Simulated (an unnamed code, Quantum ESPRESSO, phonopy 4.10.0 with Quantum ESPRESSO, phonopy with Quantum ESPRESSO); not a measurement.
## BaZr (Pm-3m): converging finite-displacement phonons

Aim: how the phonons of BaZr (Pm-3m) from displaced cells move with one setting.

Calculated with Quantum ESPRESSO 7.5; DFT LDA, scalar-relativistic, plane waves, JTH PAW pseudopotentials (first level).

The structure was built from a prototype and need not be the compound's stable phase.

### Step 1. Set-up

It takes space group Pm-3m (No. 221, cubic). The conventional cell has a = 4.344 Å, b = 4.344 Å, c = 4.344 Å, α = 90.00°, β = 90.00°, γ = 90.00°. Nearest to Ba lie 8 Zr at 3.76 Å. Nearest to Zr lie 8 Ba at 3.76 Å. Farther neighbours are not listed.

Structure file:

```cif
data_structure
_symmetry_space_group_name_H-M 'P 1'
_symmetry_Int_Tables_number 1
_cell_length_a 4.3442
_cell_length_b 4.3442
_cell_length_c 4.3442
_cell_angle_alpha 90.000
_cell_angle_beta 90.000
_cell_angle_gamma 90.000
_cell_volume 81.98
loop_
_atom_site_label
_atom_site_type_symbol
_atom_site_fract_x
_atom_site_fract_y
_atom_site_fract_z
_atom_site_occupancy
Ba1 Ba 0.00000 0.00000 0.00000 1
Zr2 Zr 0.50000 0.50000 0.50000 1
```

### Step 2. A first look

A cheap run with smearing and empty bands tells whether the crystal has a gap, which sets the smearing width and the k meshes later on.

This step: DFT LDA, scalar-relativistic, plane waves, PAW; PAW set soft_1 (unnamed code).

Input file input.yaml:

```yaml
crystal:
  lattice:
    - [4.34421656, 0.0, 0.0]
    - [0.0, 4.34421656, 0.0]
    - [0.0, 0.0, 4.34421656]
  atoms:
    - { symbol: Ba, position: [0.0, 0.0, 0.0] }
    - { symbol: Zr, position: [0.5, 0.5, 0.5] }
kpoints:
  mp_grid: { grid: [4, 4, 4] }
hamiltonian:
  xc: lda
  pseudopotentials: { kind: paw, paw: { folder: soft_1 }, xc_functional: pbe }
scf:
  occupations: { method: gaussian, width: 0.1 }
output:
  forces: true
  stress: true
  eigenvalues: true
```

Launch:

```console
$ dft run input.yaml --threads 4 --pin off --max-ram 9216MiB --backend cpu --events-out ev --progress --plain --runs-dir out
```

Numbers of over 12 decimals in the logs are rounded to 6 here.

The log of the run:

```text
Engine: dft, aarch64-unknown-linux-gnu
Pseudopotentials: kind: paw
Pseudopotential: Ba, paw, valence charge 10, recommended cutoff 420 eV (normal), soft_1/Ba.paw
Pseudopotential: Zr, paw, valence charge 12, recommended cutoff 420 eV (normal), soft_1/Zr.paw
Functional definition: SPW92
  exchange = slater_x
  correlation = pw_c
Crystal: 2 atoms, lattice volume = 81.985 Å³
Basis set: ecut = 420 eV, 1575 PW (Γ)
Bands: 15, of which v1, the nominal top of the filled ones, is band 11 counted from 1 (10 counted from 0)
Symmetry: 48 space group operations
Space group: Pm-3m (ITA 221), of the structure as read, at distance tolerance 4.3e-5 Å
k-points: 10 of 64
Non-local potential: Ba, projectors of the file, l = 0: 3, l = 1: 2, l = 2: 2, l = 3: 2
Non-local potential: Zr, projectors of the file, l = 0: 3, l = 1: 2, l = 2: 2, l = 3: 1
[...]
E_ewald      = -1466.352482
  E_core_change = 0.652920  (= ΣΔE_core)
  E_smearing   = -0.022230  (= −TS)
  E_closure    = -0.000000  (closes the sum)
  Σ components = -9854.933549   (vs F -9854.933549, Δ=0.00e0)
--- Forces (eV/Å), atoms counted from 1 ---
  atom   1  Ba    -0.00000000     0.00000000     0.00000000
  atom   2  Zr     0.00000000    -0.00000000    -0.00000000
  max |Σ_I F_I| component: 1.99e-29 eV/Å
--- Stress (GPa, compression-positive) ---
       -6.489468       0.000000       0.000000
       -0.000000      -6.489468       0.000000
        0.000000       0.000000      -6.489468
  P = ⅓ Tr σ = -6.4895 GPa (-64.895 kbar)
--- Band table (eV; the first three rows and the last of 10) ---
  k-point 0: bands = [... 7 lower, -4.8020, 4.3282, 6.7591, 6.7591, 8.7405, 8.7405, 8.7405, 11.1608]
  k-point 1: bands = [... 7 lower, -4.7906, 5.0820, 7.0845, 7.1768, 8.6550, 8.6550, 8.8794, 10.2741]
  k-point 2: bands = [... 7 lower, -4.7792, 6.5949, 6.8559, 7.6094, 8.6195, 8.6195, 9.0392, 9.3116]
  k-point 9: bands = [... 7 lower, -5.0921, 7.9005, 7.9005, 7.9005, 8.1312, 8.1312, 8.1312, 9.7587]
[key lines of the parts left out:]
SCF converged after 7 iterations
Free energy (F): -9854.933549 eV
Fermi energy:    7.890821 eV
```

Elapsed: 0.39 s, on 4 threads of Arm Neoverse V2, shared host; peak memory 0.31 GiB.

Worked out from the results:

```yaml
pressure: -6.489 GPa
volume_per_atom: 40.99 Å³
gap_on_the_k_mesh: 0 eV
```

No gap opens on this mesh, so smearing is kept; the start stands at -6.5 GPa.

### Step 3. Relaxing the cell, Quantum ESPRESSO LDA

A level has its own equilibrium cell, which is sought here. Plane waves with JTH PAW potentials: the basis doesn't move with the atoms and converges with the cutoff.

This step: DFT LDA, scalar-relativistic, plane waves, JTH PAW pseudopotentials (Quantum ESPRESSO 7.5).

Input file relax.py:

```python
import os
import numpy as np
from ase.io import read, write
from ase.calculators.espresso import Espresso, EspressoProfile
from ase.constraints import FixSymmetry
from ase.optimize import BFGS
from ase.filters import FrechetCellFilter

def calculator(label):
    return Espresso(profile=EspressoProfile(command='mpirun -n 4 pw.x -nk 4', pseudo_dir=os.path.abspath('pseudo')), directory=label,
                    pseudopotentials={'Ba': 'Ba.upf', 'Zr': 'Zr.upf'}, kpts=(10, 10, 10),
                    input_data=dict(ecutwfc=54.0, ecutrho=270.0, occupations='smearing', smearing='fd', degauss=0.00735, conv_thr=1e-10,
                                    mixing_beta=0.7, electron_maxstep=200, tprnfor=True, tstress=True, disk_io='none'))

atoms = read('POSCAR')
atoms.set_constraint(FixSymmetry(atoms, symprec=1e-3))
atoms.calc = calculator('relax')
opt = BFGS(FrechetCellFilter(atoms), trajectory='relax.traj')
if not opt.run(fmax=0.002, steps=80):
    raise RuntimeError('relaxation not converged')
print('cell', atoms.cell.cellpar().round(4), 'volume per atom', round(atoms.get_volume() / len(atoms), 4))
```

Input file POSCAR:

```
Ba Zr
 1.0000000000000000
     4.3442165599999996    0.0000000000000000    0.0000000000000000
     0.0000000000000000    4.3442165599999996    0.0000000000000000
     0.0000000000000000    0.0000000000000000    4.3442165599999996
 Ba  Zr 
   1   1
Direct
  0.0000000000000000  0.0000000000000000  0.0000000000000000
  0.5000000000000000  0.5000000000000000  0.5000000000000000
```

Launch:

```console
$ python relax.py
```

The log of the run:

```text
[clock times left out]
Step          Energy          fmax
BFGS:    0    -9832.858944        1.540958
BFGS:    1    -9832.956819        1.425504
BFGS:    2    -9833.410068        0.050150
BFGS:    3    -9833.410471        0.014526
BFGS:    4    -9833.410496        0.000218
cell [ 3.898  3.898  3.898 90.    90.    90.   ] volume per atom 29.6148
```

Step by step:

```
step  energy less that of the first step (eV)  volume (Å³)
   1                                   0.0000        81.99
   2                                  -0.0979        79.32
   3                                  -0.5511        58.76
   4                                  -0.5515        59.37
   5                                  -0.5516        59.23
```

```csv
"conventional cell, symmetrised",before,after,change
a (Å),4.344,3.898,-10.3 %
b (Å),4.344,3.898,-10.3 %
c (Å),4.344,3.898,-10.3 %
volume (Å³/atom),40.99,29.61,-27.8 %
```

Final coordinates:

```xyz
2
Lattice="3.8980 0.0000 0.0000 0.0000 3.8980 0.0000 0.0000 0.0000 3.8980" Properties=species:S:1:pos:R:3 pbc="T T T"
Ba    0.0000    0.0000    0.0000
Zr    1.9490    1.9490    1.9490
```

Worked out from the results:

```yaml
volume_per_atom: 29.61 Å³
```

The cutoff is raised for this step, since the stress converges more slowly than the forces and a low one would shrink the cell.

### Step 4. Forces on displaced atoms, k mesh 13×13×13

At the zone centre all cells move alike, so single atoms of the unit cell are moved, by 0.02 Å along the few directions that symmetry leaves unlike.

Input file forces.py:

```python
import os
import numpy as np
from ase.io import read, write
from ase.calculators.espresso import Espresso, EspressoProfile
from glob import glob

def calculator(label):
    return Espresso(profile=EspressoProfile(command='mpirun -n 4 pw.x -nk 4', pseudo_dir=os.path.abspath('pseudo')), directory=label,
                    pseudopotentials={'Ba': 'Ba.upf', 'Zr': 'Zr.upf'}, kpts=(13, 13, 13),
                    input_data=dict(ecutwfc=40.0, ecutrho=200.0, occupations='smearing', smearing='fd', degauss=0.00735, conv_thr=1e-10,
                                    mixing_beta=0.7, electron_maxstep=200, tprnfor=True, tstress=False, disk_io='none'))

forces = []
for name in sorted(glob('POSCAR-*')):
    atoms = read(name, format='vasp')
    atoms.calc = calculator(name.replace('POSCAR', 'disp'))
    forces.append(atoms.get_forces())
    print(name, 'energy', round(atoms.get_potential_energy(), 6), 'eV  largest force', round(float(abs(forces[-1]).max()), 5), 'eV/A', flush=True)
np.save('forces.npy', np.array(forces))
```

Input file POSCAR:

```
Ba Zr
 1.0000000000000000
     3.8980397999999972    0.0000000000000000    0.0000000000000000
     0.0000000000000000    3.8980397999999972    0.0000000000000000
     0.0000000000000000    0.0000000000000000    3.8980397999999972
 Ba  Zr 
   1   1
Direct
  0.0000000000000000  0.0000000000000000  0.0000000000000000
  0.5000000000000000  0.5000000000000000  0.5000000000000000
```

Input file displace.py:

```python
import phonopy
from phonopy.interface.calculator import read_crystal_structure, write_supercells_with_displacements

cell, info = read_crystal_structure('POSCAR', interface_mode='vasp')
ph = phonopy.Phonopy(cell, supercell_matrix=[1, 1, 1], primitive_matrix='P')
ph.generate_displacements(distance=0.02)
write_supercells_with_displacements('vasp', ph.supercell, ph.supercells_with_displacements)
ph.save('phonopy_disp.yaml')
print(len(ph.supercells_with_displacements), 'displaced supercells of', len(ph.supercell), 'atoms')
```

Launch:

```console
$ python displace.py
$ python forces.py
```

The log of the run:

```text
POSCAR-001 energy -9833.397034 eV  largest force 0.05895 eV/A
POSCAR-002 energy -9833.397034 eV  largest force 0.05893 eV/A
```

The largest force component is 0.059 eV/Å. The forces are taken at 40 Ry, well under the cutoff of the relaxation, so they carry a larger basis error.

### Step 5. Force constants by phonopy, k mesh 13×13×13

Forces over shifts give the constants, symmetry fills in the rest, and the drift of the forces is removed so that the acoustic modes vanish at Γ.

Input file phonons.py:

```python
import numpy as np
import phonopy

ph = phonopy.load('phonopy_disp.yaml', produce_fc=False, is_nac=False)
f = np.load('forces.npy')
ph.forces = f - f.mean(axis=1, keepdims=True)
ph.produce_force_constants()
ph.symmetrize_force_constants()
ph.run_qpoints([[0, 0, 0]])
print('THz', np.round(ph.qpoints.frequencies[0], 3))
ph.set_irreps([0, 0, 0], degeneracy_tolerance=0.05)
ph.show_irreps()
```

Launch:

```console
$ python phonons.py
```

The log of the run:

```text
THz [0.    0.    0.    3.625 3.625 3.625]

-------------------------------
  Irreducible representations
-------------------------------
q-point: [0. 0. 0.]
Point group: m-3m
Point group at q-point: m-3m

Original rotation matrices:

     1         2         3         4         5         6
 --------  --------  --------  --------  --------  --------
  1  0  0  -1  0  0   0 -1  0   0  1  0  -1  0  0   1  0  0
  0  1  0   0 -1  0   1  0  0  -1  0  0   0 -1  0   0  1  0
  0  0  1   0  0 -1   0  0  1   0  0 -1   0  0  1   0  0 -1

     7         8         9        10        11        12
 --------  --------  --------  --------  --------  --------
  0  1  0   0 -1  0   1  0  0  -1  0  0   0 -1  0   0  1  0
 -1  0  0   1  0  0   0 -1  0   0  1  0  -1  0  0   1  0  0
  0  0  1   0  0 -1   0  0 -1   0  0  1   0  0 -1   0  0  1

    13        14        15        16        17        18
 --------  --------  --------  --------  --------  --------
 -1  0  0   1  0  0   0  1  0   0 -1  0   0  0  1   0  0 -1
  0  1  0   0 -1  0   1  0  0  -1  0  0   1  0  0  -1  0  0
  0  0 -1   0  0  1   0  0 -1   0  0  1   0  1  0   0 -1  0

    19        20        21        22        23        24
 --------  --------  --------  --------  --------  --------
  0  0  1   0  0 -1   0  0  1   0  0 -1   0  0  1   0  0 -1
  0 -1  0   0  1  0  -1  0  0   1  0  0   0  1  0   0 -1  0
  1  0  0  -1  0  0   0 -1  0   0  1  0  -1  0  0   1  0  0

    25        26        27        28        29        30
 --------  --------  --------  --------  --------  --------
  0  0 -1   0  0  1   0  0 -1   0  0  1   0  0 -1   0  0  1
  1  0  0  -1  0  0   0 -1  0   0  1  0  -1  0  0   1  0  0
  0 -1  0   0  1  0  -1  0  0   1  0  0   0  1  0   0 -1  0

    31        32        33        34        35        36
 --------  --------  --------  --------  --------  --------
  0  0 -1   0  0  1   0  1  0   0 -1  0   1  0  0  -1  0  0
[...]
37        38        39        40        41        42
 --------  --------  --------  --------  --------  --------
[...]
43        44        45        46        47        48
 --------  --------  --------  --------  --------  --------
[...]
Transformation matrix:

 1.000  0.000  0.000
 0.000  1.000  0.000
 0.000  0.000  1.000

Rotation matrices after transformation matrix:

     E         i        C4        S4       C4^2       sgh
 --------  --------  --------  --------  --------  --------
[...]
C4        S4       C4^2       sgh       C2        sgd
 --------  --------  --------  --------  --------  --------
[...]
C4^2       sgh       C2        sgd       C3        S6
 --------  --------  --------  --------  --------  --------
[...]
C2        sgd       C3        S6        C4        S4
 --------  --------  --------  --------  --------  --------
[...]
C3        S6        C2        sgd       C3        S6
 --------  --------  --------  --------  --------  --------
[...]
C4        S4        C3        S6        C4        S4
 --------  --------  --------  --------  --------  --------
[...]
0  1  0   0 -1  0   0  0  1   0  0 -1   0  0  1   0  0 -1
  1  0  0  -1  0  0   1  0  0  -1  0  0   0 -1  0   0  1  0

    C3        S6        C2        sgd       C3        S6
 --------  --------  --------  --------  --------  --------
  0 -1  0   0  1  0  -1  0  0   1  0  0   0 -1  0   0  1  0
  0  0  1   0  0 -1   0  0  1   0  0 -1   0  0 -1   0  0  1
 -1  0  0   1  0  0   0  1  0   0 -1  0   1  0  0  -1  0  0

    C2        sgd       C3        S6        C4        S4
 --------  --------  --------  --------  --------  --------
 -1  0  0   1  0  0   0  1  0   0 -1  0   1  0  0  -1  0  0
  0  0 -1   0  0  1   0  0 -1   0  0  1   0  0 -1   0  0  1
  0 -1  0   0  1  0  -1  0  0   1  0  0   0  1  0   0 -1  0

Character table:

  1 (  -0.000): T1u
    ( 3,   0.0) ( 3, 180.0) ( 1,   0.0) ( 1, 180.0) ( 1, 180.0) ( 1,   0.0)
    ( 1,   0.0) ( 1, 180.0) ( 1, 180.0) ( 1,   0.0) ( 1, 180.0) ( 1,   0.0)
    ( 1, 180.0) ( 1,   0.0) ( 1, 180.0) ( 1,   0.0) ( 0,   0.0) ( 0,   0.0)
    ( 1, 180.0) ( 1,   0.0) ( 0,   0.0) ( 0,   0.0) ( 1,   0.0) ( 1, 180.0)
    ( 0,   0.0) ( 0,   0.0) ( 1, 180.0) ( 1,   0.0) ( 0,   0.0) ( 0,   0.0)
    ( 1,   0.0) ( 1, 180.0) ( 0,   0.0) ( 0,   0.0) ( 1,   0.0) ( 1, 180.0)
    ( 0,   0.0) ( 0,   0.0) ( 1, 180.0) ( 1,   0.0) ( 0,   0.0) ( 0,   0.0)
    ( 1, 180.0) ( 1,   0.0) ( 0,   0.0) ( 0,   0.0) ( 1,   0.0) ( 1, 180.0)

  4 (   3.625): T1u
    ( 3,   0.0) ( 3, 180.0) ( 1,   0.0) ( 1, 180.0) ( 1, 180.0) ( 1,   0.0)
    ( 1,   0.0) ( 1, 180.0) ( 1, 180.0) ( 1,   0.0) ( 1, 180.0) ( 1,   0.0)
    ( 1, 180.0) ( 1,   0.0) ( 1, 180.0) ( 1,   0.0) ( 0,   0.0) ( 0,   0.0)
    ( 1, 180.0) ( 1,   0.0) ( 0,   0.0) ( 0,   0.0) ( 1,   0.0) ( 1, 180.0)
    ( 0,   0.0) ( 0,   0.0) ( 1, 180.0) ( 1,   0.0) ( 0,   0.0) ( 0,   0.0)
    ( 1,   0.0) ( 1, 180.0) ( 0,   0.0) ( 0,   0.0) ( 1,   0.0) ( 1, 180.0)
    ( 0,   0.0) ( 0,   0.0) ( 1, 180.0) ( 1,   0.0) ( 0,   0.0) ( 0,   0.0)
    ( 1, 180.0) ( 1,   0.0) ( 0,   0.0) ( 0,   0.0) ( 1,   0.0) ( 1, 180.0)
```

Numbers from this step:

```yaml
highest_optical_zone_centre_mode_no_lo_to_term: 120.9 cm⁻¹
lowest_optical_zone_centre_mode: 120.9 cm⁻¹
```

No LO-TO term; unit eigenvectors of the mass-weighted matrix. Modes at Γ, with each element's share of the kinetic energy:

| mode | frequency (cm⁻¹) | symmetry | Ba % | Zr % |
| --- | --- | --- | --- | --- |
| 1 | 0.0 | T1u | 60 | 40 |
| 2 | 0.0 | T1u | 60 | 40 |
| 3 | 0.0 | T1u | 60 | 40 |
| 4 | 120.9 | T1u | 40 | 60 |
| 5 | 120.9 | T1u | 40 | 60 |
| 6 | 120.9 | T1u | 40 | 60 |

Displacements in mode 4 (120.9 cm⁻¹), the largest set to 1:
```
Ba1  0.00  0.00 -0.66
Zr2  0.00  0.00  1.00
```

The lowest optical mode at Γ lies at 121 cm⁻¹.

### Step 6. Displaced cells, k mesh 4×4×4

Forces are sums over the zone, so the k mesh is scanned at a fixed cell.

forces.py, as its differences from that of step 4:

```diff
@@ -8,3 +8,3 @@
     return Espresso(profile=EspressoProfile(command='mpirun -n 4 pw.x -nk 4', pseudo_dir=os.path.abspath('pseudo')), directory=label,
-                    pseudopotentials={'Ba': 'Ba.upf', 'Zr': 'Zr.upf'}, kpts=(13, 13, 13),
+                    pseudopotentials={'Ba': 'Ba.upf', 'Zr': 'Zr.upf'}, kpts=(4, 4, 4),
                     input_data=dict(ecutwfc=40.0, ecutrho=200.0, occupations='smearing', smearing='fd', degauss=0.00735, conv_thr=1e-10,
```

POSCAR is that of step 4.

displace.py is that of step 4.

Launch:

```console
$ python displace.py
$ python forces.py
```

The log of the run:

```text
POSCAR-001 energy -9833.372839 eV  largest force 0.06018 eV/A
POSCAR-002 energy -9833.372839 eV  largest force 0.06017 eV/A
```

The largest force component is 0.060 eV/Å.

### Step 7. Force constants by phonopy, k mesh 4×4×4

phonons.py is that of step 5.

Launch:

```console
$ python phonons.py
```

The log of the run:

```text
THz [0.    0.    0.    3.663 3.663 3.663]

-------------------------------
  Irreducible representations
-------------------------------
q-point: [0. 0. 0.]
Point group: m-3m
Point group at q-point: m-3m

Original rotation matrices:

     1         2         3         4         5         6
 --------  --------  --------  --------  --------  --------
  1  0  0  -1  0  0   0 -1  0   0  1  0  -1  0  0   1  0  0
  0  1  0   0 -1  0   1  0  0  -1  0  0   0 -1  0   0  1  0
  0  0  1   0  0 -1   0  0  1   0  0 -1   0  0  1   0  0 -1

     7         8         9        10        11        12
 --------  --------  --------  --------  --------  --------
[...]
13        14        15        16        17        18
 --------  --------  --------  --------  --------  --------
[...]
37        38        39        40        41        42
[...]
43        44        45        46        47        48
[...]
Transformation matrix:

 1.000  0.000  0.000
 0.000  1.000  0.000
 0.000  0.000  1.000

Rotation matrices after transformation matrix:

[...]
C4        S4       C4^2       sgh       C2        sgd
[...]
C4^2       sgh       C2        sgd       C3        S6
[...]
C2        sgd       C3        S6        C4        S4
[...]
C3        S6        C2        sgd       C3        S6
[...]
C4        S4        C3        S6        C4        S4
[...]
C3        S6        C2        sgd       C3        S6
 --------  --------  --------  --------  --------  --------
[...]
C2        sgd       C3        S6        C4        S4
 --------  --------  --------  --------  --------  --------
[...]
0  0 -1   0  0  1   0  0 -1   0  0  1   0  0 -1   0  0  1
  0 -1  0   0  1  0  -1  0  0   1  0  0   0  1  0   0 -1  0

Character table:

  1 (   0.000): T1u
    ( 3,   0.0) ( 3, 180.0) ( 1,   0.0) ( 1, 180.0) ( 1, 180.0) ( 1,   0.0)
    ( 1,   0.0) ( 1, 180.0) ( 1, 180.0) ( 1,   0.0) ( 1, 180.0) ( 1,   0.0)
    ( 1, 180.0) ( 1,   0.0) ( 1, 180.0) ( 1,   0.0) ( 0,   0.0) ( 0,   0.0)
[...]
4 (   3.663): T1u
[...]
( 0,   0.0) ( 0,   0.0) ( 1, 180.0) ( 1,   0.0) ( 0,   0.0) ( 0,   0.0)
    ( 1, 180.0) ( 1,   0.0) ( 0,   0.0) ( 0,   0.0) ( 1,   0.0) ( 1, 180.0)
```

The highest optical mode goes from 120.9 cm⁻¹ in the first run to 122.2 cm⁻¹ in the same cell.

### Step 8. The two compared: Quantum ESPRESSO LDA JTH PAW 40 (own cell), k 13x13x13 and Quantum ESPRESSO LDA JTH PAW 40, k 4x4x4

Modes are matched by rank at each shared wavevector, so modes of unlike symmetry can be paired where their order differs.

Numbers from this step:

```
root-mean-square difference : 1.25 cm⁻¹
largest difference          : 1.25 cm⁻¹
```

Mode numbers are those of the first run; the acoustic modes at Γ are left out. Frequencies side by side, by row:

| q (reciprocal lattice) | mode | Quantum ESPRESSO LDA JTH PAW 40 (own cell), k 13x13x13 (cm⁻¹) | Quantum ESPRESSO LDA JTH PAW 40, k 4x4x4 (cm⁻¹) |
| --- | --- | --- | --- |
| 0 0 0 | 4 | 120.9 | 122.2 |
| 0 0 0 | 5 | 120.9 | 122.2 |
| 0 0 0 | 6 | 120.9 | 122.2 |

The largest difference on the solved modes is 1.25 cm⁻¹, 1.0 % of the first level's highest frequency.

### Step 9. Forces on displaced atoms, k mesh 6×6×6

forces.py, as its differences from that of step 6:

```diff
@@ -8,3 +8,3 @@
     return Espresso(profile=EspressoProfile(command='mpirun -n 4 pw.x -nk 4', pseudo_dir=os.path.abspath('pseudo')), directory=label,
-                    pseudopotentials={'Ba': 'Ba.upf', 'Zr': 'Zr.upf'}, kpts=(4, 4, 4),
+                    pseudopotentials={'Ba': 'Ba.upf', 'Zr': 'Zr.upf'}, kpts=(6, 6, 6),
                     input_data=dict(ecutwfc=40.0, ecutrho=200.0, occupations='smearing', smearing='fd', degauss=0.00735, conv_thr=1e-10,
```

POSCAR is that of step 6.

displace.py is that of step 6.

Launch:

```console
$ python displace.py
$ python forces.py
```

The log of the run:

```text
POSCAR-001 energy -9833.396535 eV  largest force 0.0562 eV/A
POSCAR-002 energy -9833.396535 eV  largest force 0.05621 eV/A
```

The largest force component is 0.056 eV/Å.

(Continued in part 2 of 2.)

[Host names and launcher messages were left out of these logs when they were recorded.]

[Logs are printed without paths, hosts, clocks, repeated set-up lines and the standing remarks that a program may print on its own settings, such as how far it seeks lower states.]

[Hosts, paths, dates, database ids (printed as entryN), source tags and the programs' standing remarks are cut or masked in the printed files.]
